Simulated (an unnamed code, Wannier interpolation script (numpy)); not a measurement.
# 1T MoCl2 monolayer: spin Hall conductivity from Wannier functions

Aim: the intrinsic spin Hall conductivity of 1T MoCl2 monolayer and its change with filling.

Method: PBE, plane waves, spinors with spin–orbit coupling; Wannier interpolation on the unnamed code's states.

## Step 1: Starting point

The cell holds 3 atoms: 1 Mo and 2 Cl. Cell: a = 3.512 Å, b = 3.512 Å, c = 15.950 Å, α = 90.0°, β = 90.0°, γ = 120.0°. own sheet built from covalent radii, 13 A of vacuum; start for a relaxation. Vacuum lies along c.

 

## Step 2: Coarse relaxation

The built sheet is only a guess, so atoms and in-plane cell are relaxed first, cheaply: no spin–orbit coupling and a coarse mesh. The height of the cell is held.

input.yaml

```yaml
crystal:
  lattice:
    - [3.51232, 0.0, 0.0]
    - [-1.75616, 3.041758, 0.0]
    - [0.0, 0.0, 15.95]
  atoms:
    - { symbol: Mo, position: [0.0, 0.0, 0.5], spin: 2.0 }
    - { symbol: Cl, position: [0.33333333, 0.66666667, 0.59261075] }
    - { symbol: Cl, position: [0.66666667, 0.33333333, 0.40738925] }
magnetization:
  spin_polarized: true
kpoints:
  mp_grid: { grid: [6, 6, 1] }
scf:
  occupations: { method: fermi_dirac, width: 0.05 }
  max_iter: 100
  lower_state_search: "off"
hamiltonian:
  xc: pbe
  pseudopotentials: { kind: paw, paw: { folder: soft_1 } }
relax:
  adjacent_minimum: "off"
  f_tol: 0.05
  max_steps: 40
  cell: { fix: [c, alpha, beta] }
```

Started as:

```bash
$ dft run input.yaml --threads 4 --pin off --max-ram 10240MiB --backend cpu --events-out ev --progress --plain --runs-dir out
```

Numbers of over 12 decimals in the logs are rounded to 6 here.

What it wrote:

```text
Engine: dft, x86_64-unknown-linux-gnu
Pseudopotentials: kind: paw
Pseudopotential: Mo, paw, valence charge 14, recommended cutoff 420 eV (normal), soft_1/Mo.paw
Pseudopotential: Cl, paw, valence charge 7, recommended cutoff 420 eV (normal), soft_1/Cl.paw
Functional definition: PBE
  parameter kappa = 0.804
  parameter beta = 0.066725
[...]
F+E_penalty+E_count = -7116.41594942 eV   max|allowed force component| = 1.447e-3 eV/Å   (the final SCF, on the basis selected at the relaxed cell)
  cell:  # Å, volume = 139.2533 Å³
    - [3.175098, 0, 0]
    - [-1.587549, 2.749716, 0]
    - [0, 0, 15.95]
  atoms:
    - { symbol: Mo, position: [0, 0, 0.5] }
    - { symbol: Cl, position: [0.333333, 0.666667, 0.605921] }
    - { symbol: Cl, position: [0.666667, 0.333333, 0.394079] }
[key lines of the parts left out:]
SCF converged after 7 iterations
Magnetization: 0.0000 μB (14.0000 up, 14.0000 down)
Free energy (F): -7116.415949 eV
Fermi energy:    2.118172 eV
P = ⅓ Tr σ = 0.0026 GPa (0.026 kbar)
```

Wall time 6.1 s (4 threads of Intel Xeon Platinum 8559C (Emerald Rapids), shared host); peak memory 0.47 GiB.

The steps of the relaxation:

| step | energy less that of the first step (eV) | largest force component (eV/Å) | pressure (GPa) | volume (Å³) |
| --- | --- | --- | --- | --- |
| 1 | 0.0000 | 0.1679 | -1.14 | 170.40 |
| 2 | -0.2529 | 0.0167 | -1.44 | 154.19 |
| 3 | -0.3777 | 0.0747 | -0.09 | 138.72 |
| 4 | -0.3784 | 0.0182 | -0.01 | 139.61 |
| 5 | -0.3785 | 0.0011 | 0.00 | 139.25 |
| 6* | -0.3778 | 0.0014 | 0.00 | 139.25 |

Relaxation steps marked * repeat the geometry before them on a plane-wave basis chosen anew for their cell, so energy and pressure can jump there.

The run keeps the 12 symmetry operations that it works with, so distortions that break them were not tested.

| cell as run | before | after | change |
| --- | --- | --- | --- |
| a (Å) | 3.512 | 3.175 | -9.6 % |
| b (Å) | 3.512 | 3.175 | -9.6 % |

The atoms that moved most (Å, along periodic axes as changes of fractional coordinates times the final cell, across vacuum about the mean position):

| atom | dx | dy | dz | length |
| --- | --- | --- | --- | --- |
| Cl2 | 0.000 | 0.000 | 0.212 | 0.212 |
| Cl3 | 0.000 | 0.000 | -0.212 | 0.212 |

Final coordinates:

```
Mo Cl
1.0
     3.17510    0.00000    0.00000
    -1.58755    2.74972    0.00000
     0.00000    0.00000   15.95000
Mo Cl
1 2
Direct
  0.00000 0.00000 0.50000
  0.33333 0.66667 0.60592
  0.66667 0.33333 0.39408
```

## Step 3: Relaxation

A finer mesh and a tighter force limit carry the relaxation on; a new start also renews the basis for the changed cell.

input.yaml, the sections that differ from step 2:

```yaml
crystal:
  lattice:
    - [3.1750980678, 0.0, 0.0]
    - [-1.5875490339, 2.7497155862, 0.0]
    - [0.0, 0.0, 15.95]
  atoms:
    - { symbol: Mo, position: [0.0, 0.0, 0.5], spin: 2.0 }
    - { symbol: Cl, position: [0.3333333333, 0.6666666667, 0.6059212245] }
    - { symbol: Cl, position: [0.6666666667, 0.3333333333, 0.3940787755] }
kpoints:
  mp_grid: { grid: [9, 9, 1] }
relax:
  adjacent_minimum: "off"
  f_tol: 0.01
  max_steps: 60
  cell: { fix: [c, alpha, beta] }
# magnetization, scf, hamiltonian: as in step 2
```

What it wrote:

```text
[...]
Crystal: 3 atoms, lattice volume = 139.253 Å³
Basis set: ecut = 420 eV, 2717 PW (Γ), exchange–correlation on 48×48×216 points (8 copies of the dense FFT grid, shifted against one another)
Bands: 19, of which v1, the nominal top of the filled ones, is band 14 counted from 1 (13 counted from 0)
Symmetry: 12 space group operations
[...]
P = ⅓ Tr σ = 0.0039 GPa (0.039 kbar)
--- Relaxed structure (2 steps of the walk, 2 accepted, 1 SCFs on fresh bases) ---
[...]
cell:  # Å, volume = 139.2623 Å³
    - [3.175200, 0.0, 0]
    - [-1.587600, 2.749804, 0]
    - [0, 0, 15.95]
  atoms:
    - { symbol: Mo, position: [0, 0, 0.5] }
    - { symbol: Cl, position: [0.333333, 0.666667, 0.605677] }
    - { symbol: Cl, position: [0.666667, 0.333333, 0.394323] }
[key lines of the parts left out:]
SCF converged after 6 iterations
Magnetization: -0.0000 μB (14.0000 up, 14.0000 down)
Free energy (F): -7116.468172 eV
Fermi energy:    2.137165 eV
```

The job ended after 2.5 s (4 threads; peak memory 0.46 GiB; 8.7 s of CPU time).

Little changed from the start: no atom moved by 0.005 Å and no cell edge by 0.1 %.

The relaxations use PAW potentials, the runs below norm-conserving ones.

## Step 4: The state with spin–orbit coupling

Anomalous and spin Hall currents need spin–orbit coupling here, so the states are spinors from the start. The run fixes the density and the energy scale for the windows of the Wannier step. With the coupling on, the direction of the moments lowers the symmetry and decides which components may be finite. A path through the zone is solved too, as a test for the model.

Starting order: parallel moments, majority spin along (0.00, 0.00, 1.00).

input.yaml

```yaml
crystal:
  lattice:
    - [3.1751998955, 0.0, 0.0]
    - [-1.5875999478, 2.7498037716, 0.0]
    - [0.0, 0.0, 15.95]
  atoms:
    - { symbol: Mo, position: [0.0, 0.0, 0.5], spin: 2.0, spin_axis: [0.0, 0.0, 1.0] }
    - { symbol: Cl, position: [0.3333333333, 0.6666666667, 0.605676973] }
    - { symbol: Cl, position: [0.6666666667, 0.3333333333, 0.394323027] }
kpoints:
  mp_grid: { grid: [8, 8, 1] }
  band_path:
    path:
      - [0.0, 0.0, 0.0]
      - [0.5, 0.0, 0.0]
      - [0.3333333333, 0.3333333333, 0.0]
      - [0.0, 0.0, 0.0]
    npoints: 15
scf:
  occupations: { method: fermi_dirac, width: 0.05 }
  n_extra_bands: 10
  max_iter: 120
  lower_state_search: "off"
hamiltonian:
  xc: pbe
  pseudopotentials: { kind: nc_fr }
magnetization:
  noncollinear: true
  spin_orbit: true
basis:
  ecutwfc: 870.0
output:
  write_bands: true
  eigenvalues: true
checkpoint:
  write: ck
```

What it wrote:

```text
Warning: basis.ecutwfc = 870 eV is below the records' recommended 1088.45545 eV, and the density's cutoff is lower with it unless basis.ecutrho_ratio is high enough to keep the records' density cutoff: compare with a run at a higher cutoff
[...]
Crystal: 3 atoms, lattice volume = 139.262 Å³
Basis set: ecut = 870 eV, 8183 PW (Γ)
Bands: 38, of which v1, the nominal top of the filled ones, is band 28 counted from 1 (27 counted from 0)
Symmetry: 6 space group operations + 6 with time reversal
[...]
k-points: 10 of 64 (time reversal used)
Projection manifold: j_resolved (fully-relativistic pseudo-atomic orbitals)
[...]
Starting moments: Σ|m| = 2 μB on 1 of 3 sites
[...]
SCF iter   1: F=—  HF=-2806.254450 eV  |F-HF|=—  |Δ(HF+E_count)|=         —  Δρ=5.63e-2  dr2=2.23e0  dr2_m=1.01e0  ethr=3.10e-3  |M|=5.84e-1 ∫|m|=7.18e-1 μB  |m|>n=1.3e-1 m-floor=1.3e-1 τ_xc=0.0e0 mc-row=1.3e-1  β_m=0.30  ⟨swp⟩=15.5  Hψ=3001  notcnv=0  defer=3
[...]
SCF iter  20: F=-2806.045506 eV  HF=-2806.045506 eV  |F-HF|=7.28e-12  |Δ(HF+E_count)|=  4.09e-11  Δρ=7.95e-8  dr2=2.17e-11  dr2_m=1.22e-12  ethr=1.00e-12  |M|=4.09e-7 ∫|m|=1.50e-6 μB  |m|>n=0.0e0 m-floor=0.0e0 τ_xc=8.2e-12 mc-row=0.0e0  ⟨swp⟩=1.4  Hψ=1034  notcnv=0
[...]
SCF 1 converged in 20 iterations: F = -2806.045506 eV  dr2 = 2.17e-11
NSCF: frozen V_eff on 46 k-points
SCF converged after 20 iterations
Magnetization: |M| = 0.0000 μB,  M = (+0.0000, -0.0000, +0.0000) μB
Absolute magnetization: 0.0000 μB (∫|m|)
  site 0: m = (+0.0000, +0.0000, +0.0000) μB, |m| = 0.0000 μB  (R = 1.03 Å)
  site 1: m = (+0.0000, +0.0000, -0.0000) μB, |m| = 0.0000 μB  (R = 1.03 Å)
  site 2: m = (-0.0000, -0.0000, -0.0000) μB, |m| = 0.0000 μB  (R = 1.03 Å)
Free energy (F): -2806.045506 eV
[...]
Internal energy: -2806.034544 eV  (E = F + TS)
E sigma→0 (E₀):  -2806.040025 eV
Entropy (-TS):   -0.010962 eV (-3.654 meV/atom)
Fermi energy:    2.429482 eV
[...]
--- Band table (eV; the first three rows and the last of 10) ---
  k-point 0: bands = [... 24 lower, -0.0409, -0.0409, 1.1567, 1.1567, 1.2153, 1.2153, 3.0645, 3.0645, ... 6 higher]
  k-point 1: bands = [... 24 lower, 0.1375, 0.1375, 1.1344, 1.1344, 1.5167, 1.5167, 2.9390, 2.9390, ... 6 higher]
  k-point 2: bands = [... 24 lower, -0.0941, -0.0941, 1.5313, 1.5313, 2.2074, 2.2074, 3.2285, 3.2285, ... 6 higher]
  k-point 9: bands = [... 24 lower, 0.9650, 0.9650, 2.1149, 2.1149, 2.8065, 2.8065, 3.6487, 3.6487, ... 6 higher]
```

Run time: 26 s. Hardware: 4 threads; peak memory 1.4 GiB.

In the SCF lines HF is the Harris–Foulkes energy and dr2 the Hartree energy of the density residual, in eV; the loop may stop once dr2 is under the threshold and the program's other checks hold. Hψ counts applications of the Hamiltonian.

Numbers from this step:

```
Fermi energy  : 2.429 eV
magnetization : 0 μB
```

The spin moment about the atom, smooth weight 0.5 Å wide vanishes on all atoms.

The moments are lost.

The cutoff lies under the one recommended for these potentials, to save time; total energies need not be converged at it.

## Step 5: Topological invariants

The run restarts from the converged density, follows the filled states over planes of the zone, and reads parities where the symmetry of the state allows it.

input.yaml, the sections that differ from step 4:

```yaml
kpoints:
  mp_grid: { grid: [8, 8, 1] }
checkpoint:
  read: ck
output:
  topological_invariants: true
# crystal, scf, hamiltonian, magnetization, basis: as in step 4
```

What it wrote:

```text
[...]
Crystal: 3 atoms, lattice volume = 139.262 Å³
Basis set: ecut = 870 eV, 8183 PW (Γ)
Bands: 38, of which v1, the nominal top of the filled ones, is band 28 counted from 1 (27 counted from 0)
[... 1 set-up line left out ...]
[...]
k-points: 10 of 64 (time reversal used)
[...]
the run has no time-reversal symmetry; each plane has a Chern number C
  bands 28 and 29 are separated throughout the plane, as estimated from the states at the SCF's k-points
  smallest direct gap kept (no minimum is searched for): 0.0586 eV, known to 5.0e-4 eV, at k = (0.0000, 0.0000, 0.0000) in reciprocal vectors
  plane       C
  k3 = 0      0
[key lines of the parts left out:]
Converged-ψ floor refinement (derivative, response, wavefunction or occupation consumer): ⟨swp⟩=9.8  Hψ=2015  notcnv=0
SCF converged after 3 iterations
Magnetization: |M| = 0.0000 μB,  M = (+0.0000, -0.0000, +0.0000) μB
Free energy (F): -2806.045506 eV
Fermi energy:    2.429418 eV
```

It took 21 s on 4 threads; peak memory 1.8 GiB.

Planes of the zone:

| normal | place | result |
| --- | --- | --- |
| b3 | centre | Chern number 0 |

All planes carry Chern number 0, so the filled bands give no quantised Hall current. But these bands overlap the next ones in energy by 1.97 eV, so the system conducts: the index belongs to the lowest 28 bands, and no quantised response follows.

## Step 6: Overlaps and projections

The dense sums are done on a tight-binding model made from this coarse mesh. The frozen window covers the Fermi energy, where the model has to be best; the outer window reaches high to give the trial orbitals states to project on.

Trial orbitals: Mo 5s, Mo 4d, Cl 3s and Cl 3p (28 spinor functions). The windows are counted from the Fermi energy of the run before: outer to 10.4 eV above it, frozen to 2.3 eV.

input.yaml: that of step 5 with these lines changed.

```diff
@@ -26,3 +26,12 @@
   read: ck
+  post_process_only: true
 output:
-  topological_invariants: true
+  wannier:
+    kmesh: [5, 5, 1]
+    projections:
+      - { species: Mo, l: s, shell: 5 }
+      - { species: Mo, l: d, shell: 4 }
+      - { species: Cl, l: s, shell: 3 }
+      - { species: Cl, l: p, shell: 3 }
+    seedname: w
+    disentanglement: { window: [-16.35, 12.88], frozen_window: [-16.35, 4.71] }
```

What it wrote:

```text
[...]
Crystal: 3 atoms, lattice volume = 139.262 Å³
Basis set: ecut = 870 eV, 8183 PW (Γ)
Bands: 38, of which v1, the nominal top of the filled ones, is band 28 counted from 1 (27 counted from 0)
[... 1 set-up line left out ...]
[...]
k-points: 10 of 64 (time reversal used)
Projection manifold: j_resolved (fully-relativistic pseudo-atomic orbitals)
[...]
SCF 1: post-processed at a frozen density
[...]
WARN: eigensolver did not converge (k=0): 4 band(s) unlocked after 20 sweeps at ethr=1.77e-12 eV (storage-precision floor; scheduled 1.00e-12 eV) (lowest unlocked band 34, counted from 0; max residual 9.30e-3 eV among the unlocked bands, 9.30e-3 eV over every band; other slots of this pass that fall short are told together in one closing line; warning suppressed until the next SCF loop or pass starts)
WARN: eigensolver did not converge in 6 slots of this pass, the one above among them; of largest residual over every band (k=4): 4 band(s) unlocked (lowest unlocked band 34, counted from 0; max residual 2.91e-2 eV among the unlocked bands, 2.91e-2 eV over every band); of lowest unlocked band (k=0): band 34
the Wannier pass solved 6 of the 25 points of its mesh, and has the states at the others by symmetry: states obtained by the crystal's operations at points that were solved too leave a residual of 4.97e-13 eV (read by the count's bands and the next), within 1.11e-5 eV
[...]
post-processed at a frozen density (a non-self-consistent diagonalisation pass)
Frozen density: held to its close (this run's Kohn–Sham map moves it by 1.005 times the closing residual that it is held to, a close tighter than 2.5e-8 e/Å³ being held as that figure; up to 4 times is held)
Magnetization: |M| = 0.0000 μB,  M = (+0.0000, +0.0000, +0.0000) μB
Absolute magnetization: 0.0000 μB (∫|m|)
  site 0: m = (+0.0000, +0.0000, +0.0000) μB, |m| = 0.0000 μB  (R = 1.03 Å)
  site 1: m = (-0.0000, +0.0000, -0.0000) μB, |m| = 0.0000 μB  (R = 1.03 Å)
  site 2: m = (+0.0000, -0.0000, -0.0000) μB, |m| = 0.0000 μB  (R = 1.03 Å)
Free energy (F): -2806.045506 eV
[...]
Internal energy: -2806.034544 eV  (E = F + TS)
E sigma→0 (E₀):  -2806.040025 eV
Entropy (-TS):   -0.010962 eV (-3.654 meV/atom)
Fermi energy:    2.429482 eV
[...]
--- Band table (eV; the first three rows and the last of 10) ---
  k-point 0: bands = [... 24 lower, -0.0409, -0.0409, 1.1567, 1.1567, 1.2153, 1.2153, 3.0645, 3.0645, ... 6 higher]
  k-point 1: bands = [... 24 lower, 0.1375, 0.1375, 1.1344, 1.1344, 1.5167, 1.5167, 2.9390, 2.9390, ... 6 higher]
  k-point 2: bands = [... 24 lower, -0.0941, -0.0941, 1.5313, 1.5313, 2.2074, 2.2074, 3.2285, 3.2285, ... 6 higher]
  k-point 9: bands = [... 24 lower, 0.9650, 0.9650, 2.1149, 2.1149, 2.8065, 2.8065, 3.6487, 3.6487, ... 6 higher]
```

Wall time 18 s (4 threads); peak memory 1.2 GiB.

The run warns that some states missed the solver's threshold; the test on the path below shows whether that reached the model.

The run wrote the overlaps, projections and energies for the next step.

## Step 7: Berry-phase sums

Now the model is summed over the zone. Several meshes show the convergence; the finer ones use the symmetry of the state to skip equivalent points.

A script picks the subspace from the projections, lowers the spread by a short descent, and takes spin and orbital operators from the orthonormalised projections. Pairs of states closer than 0.02 eV are damped in the spin and orbital sums (the key broadening serves the optics alone). Meshes are rounded to multiples of the Wannier mesh, and the results are averaged over the point group, which imposes its zeros and equalities. The tops of the windows are set anew from the energies on the Wannier mesh. The cell holds 15.9 Å along the normal, vacuum included. Logs give S/cm of that cell; tables and results give the sheet's conductance, and components with a current or field along the normal have no meaning. The axis is that of the majority spin, which the programs print as a positive magnetization.

berry.in

```
seed = w
model = projections
fermi_energy = 2.42948
temperature = 300
threads = 4
electrons = 20
meshes = 60 60 1  125 125 1  190 190 1
reduce_mesh = true
outer_window = -16.35 12.66
frozen_window = -16.35 4.96
subspace_iterations = 15
spread_steps = 150
start = atomic
broadening = 0.2
bands_file = bands.tsv
path = 0 0 0  0.5 -0 0  0.33333333 0.33333333 0  0 0 0
check_window = 1.5
```

Started as:

```bash
$ python berry.py berry.in
```

What it wrote:

```text
Wannier interpolation of Berry-phase quantities

 bands 58, functions 28, k-points 25 (5 5 1), neighbours 8
 states in the outer window: 46 to 48; frozen: 26 to 26
 subspace: Omega_I = 31.9438 A^2 after 15 iterations; least singular value of the projections 2.59e-01; spread descent 114 steps; share on the trial orbitals 0.9823
 total spread 42.5247 A^2
   n      centre (A)                     spread (A^2)
   1    0.2044    0.1490    7.9735     4.3155
   2    0.2044   -0.1490    7.9765     4.3155
   3    0.0195    0.0134    7.9750     1.5541
   4    0.0195   -0.0134    7.9750     1.5541
   5    0.0002    0.0002    7.9756     1.4302
   6    0.0002   -0.0002    7.9744     1.4302
[...]
sums are averaged over 24 operations of the point group (12 with time reversal)
 Fermi level of the model for 20 electrons at 300 K: 2.4514 eV (+22 meV from the typed one)

 bands on the path within 1.5 eV of the Fermi level: miss against the run's own, r.m.s. 73.7 meV, largest 348 meV (648 levels)
 model ready after 2 s

 anomalous Hall conductivity at the Fermi level (S/cm)
   mesh            T = 0: yz          zx          xy    |  T: yz          zx          xy       seconds   points summed
   60   60    1          0.0         0.0         0.0  |         0.0         0.0         0.0       1.2      3600
  125  125    1          0.0         0.0         0.0  |         0.0         0.0         0.0       0.6      1625
  190  190    1          0.0         0.0         0.0  |         0.0         0.0         0.0       1.1      3500
 mesh 60 60 1: spin Hall z:xy x:yz y:zx      29.5      -8.1      -8.9; orbital     836.0    -282.2    -437.6; Nernst   0.000   0.000   0.000
 mesh 125 125 1: spin Hall z:xy x:yz y:zx      25.6      -8.2      -8.9; orbital     855.1    -281.8    -446.4; Nernst   0.000   0.000   0.000
 mesh 190 190 1: spin Hall z:xy x:yz y:zx      24.3      -8.2      -8.9; orbital     855.7    -281.8    -446.6; Nernst   0.000   0.000   0.000
 largest part removed by the averaging on the shifted mesh 60 60 1 (noise of model and mesh): ahc 0, shc 18, ohc 7

 at the Fermi level, T = 300 K: states below 20.000, density of states 1.208 /eV a cell
[...]
plasma energies xx yy zz (eV):    3.457    3.457    0.000
[...]
spin Hall conductivity ((hbar/e) S/cm); rows current, columns field
   x         2.3        0.0        0.0
             0.0       -2.3       -8.2
             0.0        8.9        0.0
   y         0.0       -2.3        8.2
            -2.3        0.0        0.0
            -8.9        0.0        0.0
   z         0.0       24.3        0.0
           -24.3        0.0        0.0
             0.0        0.0        0.0
 orbital (atom-centred) Hall conductivity ((hbar/e) S/cm); rows current, columns field
   x       378.4        0.0        0.0
             0.0     -378.4     -281.8
             0.0      446.6        0.0
   y         0.0     -378.4      281.8
          -378.4        0.0        0.0
          -446.6        0.0        0.0
   z         0.0      855.7        0.0
          -855.7        0.0        0.0
             0.0        0.0        0.0
[...]
done after 5 s
```

It took 5.6 s on 4 threads; peak memory 0.12 GiB.

The model misses the run's bands near the Fermi energy by more than 50 meV r.m.s. or 400 meV, so its sums are not taken as properties.

This step gave:

- least singular value of the projections: 0.2593
- miss along the path near the Fermi energy, r.m.s.: 0.07373 eV
- miss along the path near the Fermi energy, largest: 0.3477 eV

## Step 8: Summary of results

* Hall conductivities: none obtained

What this shows: No Hall value is taken from this chain: the model missed its limits, as told above.

[Logs and program files are shortened in this print: banners, set-up blocks, solver, clock and traceback lines can be left out without a mark of their own.]

[Logs are printed without paths, hosts, clocks, repeated set-up lines and the standing remarks that a program may print on its own settings, such as how far it seeks lower states.]

[Hosts, paths, dates, database ids (printed as entryN), source tags and the programs' standing remarks are cut or masked in the printed files.]

[Where a cell is said to come from a database of computed structures, the database is the Materials Project.]

[Lattice constants of own cells that a recipe calls measured were typed without a cited source.]
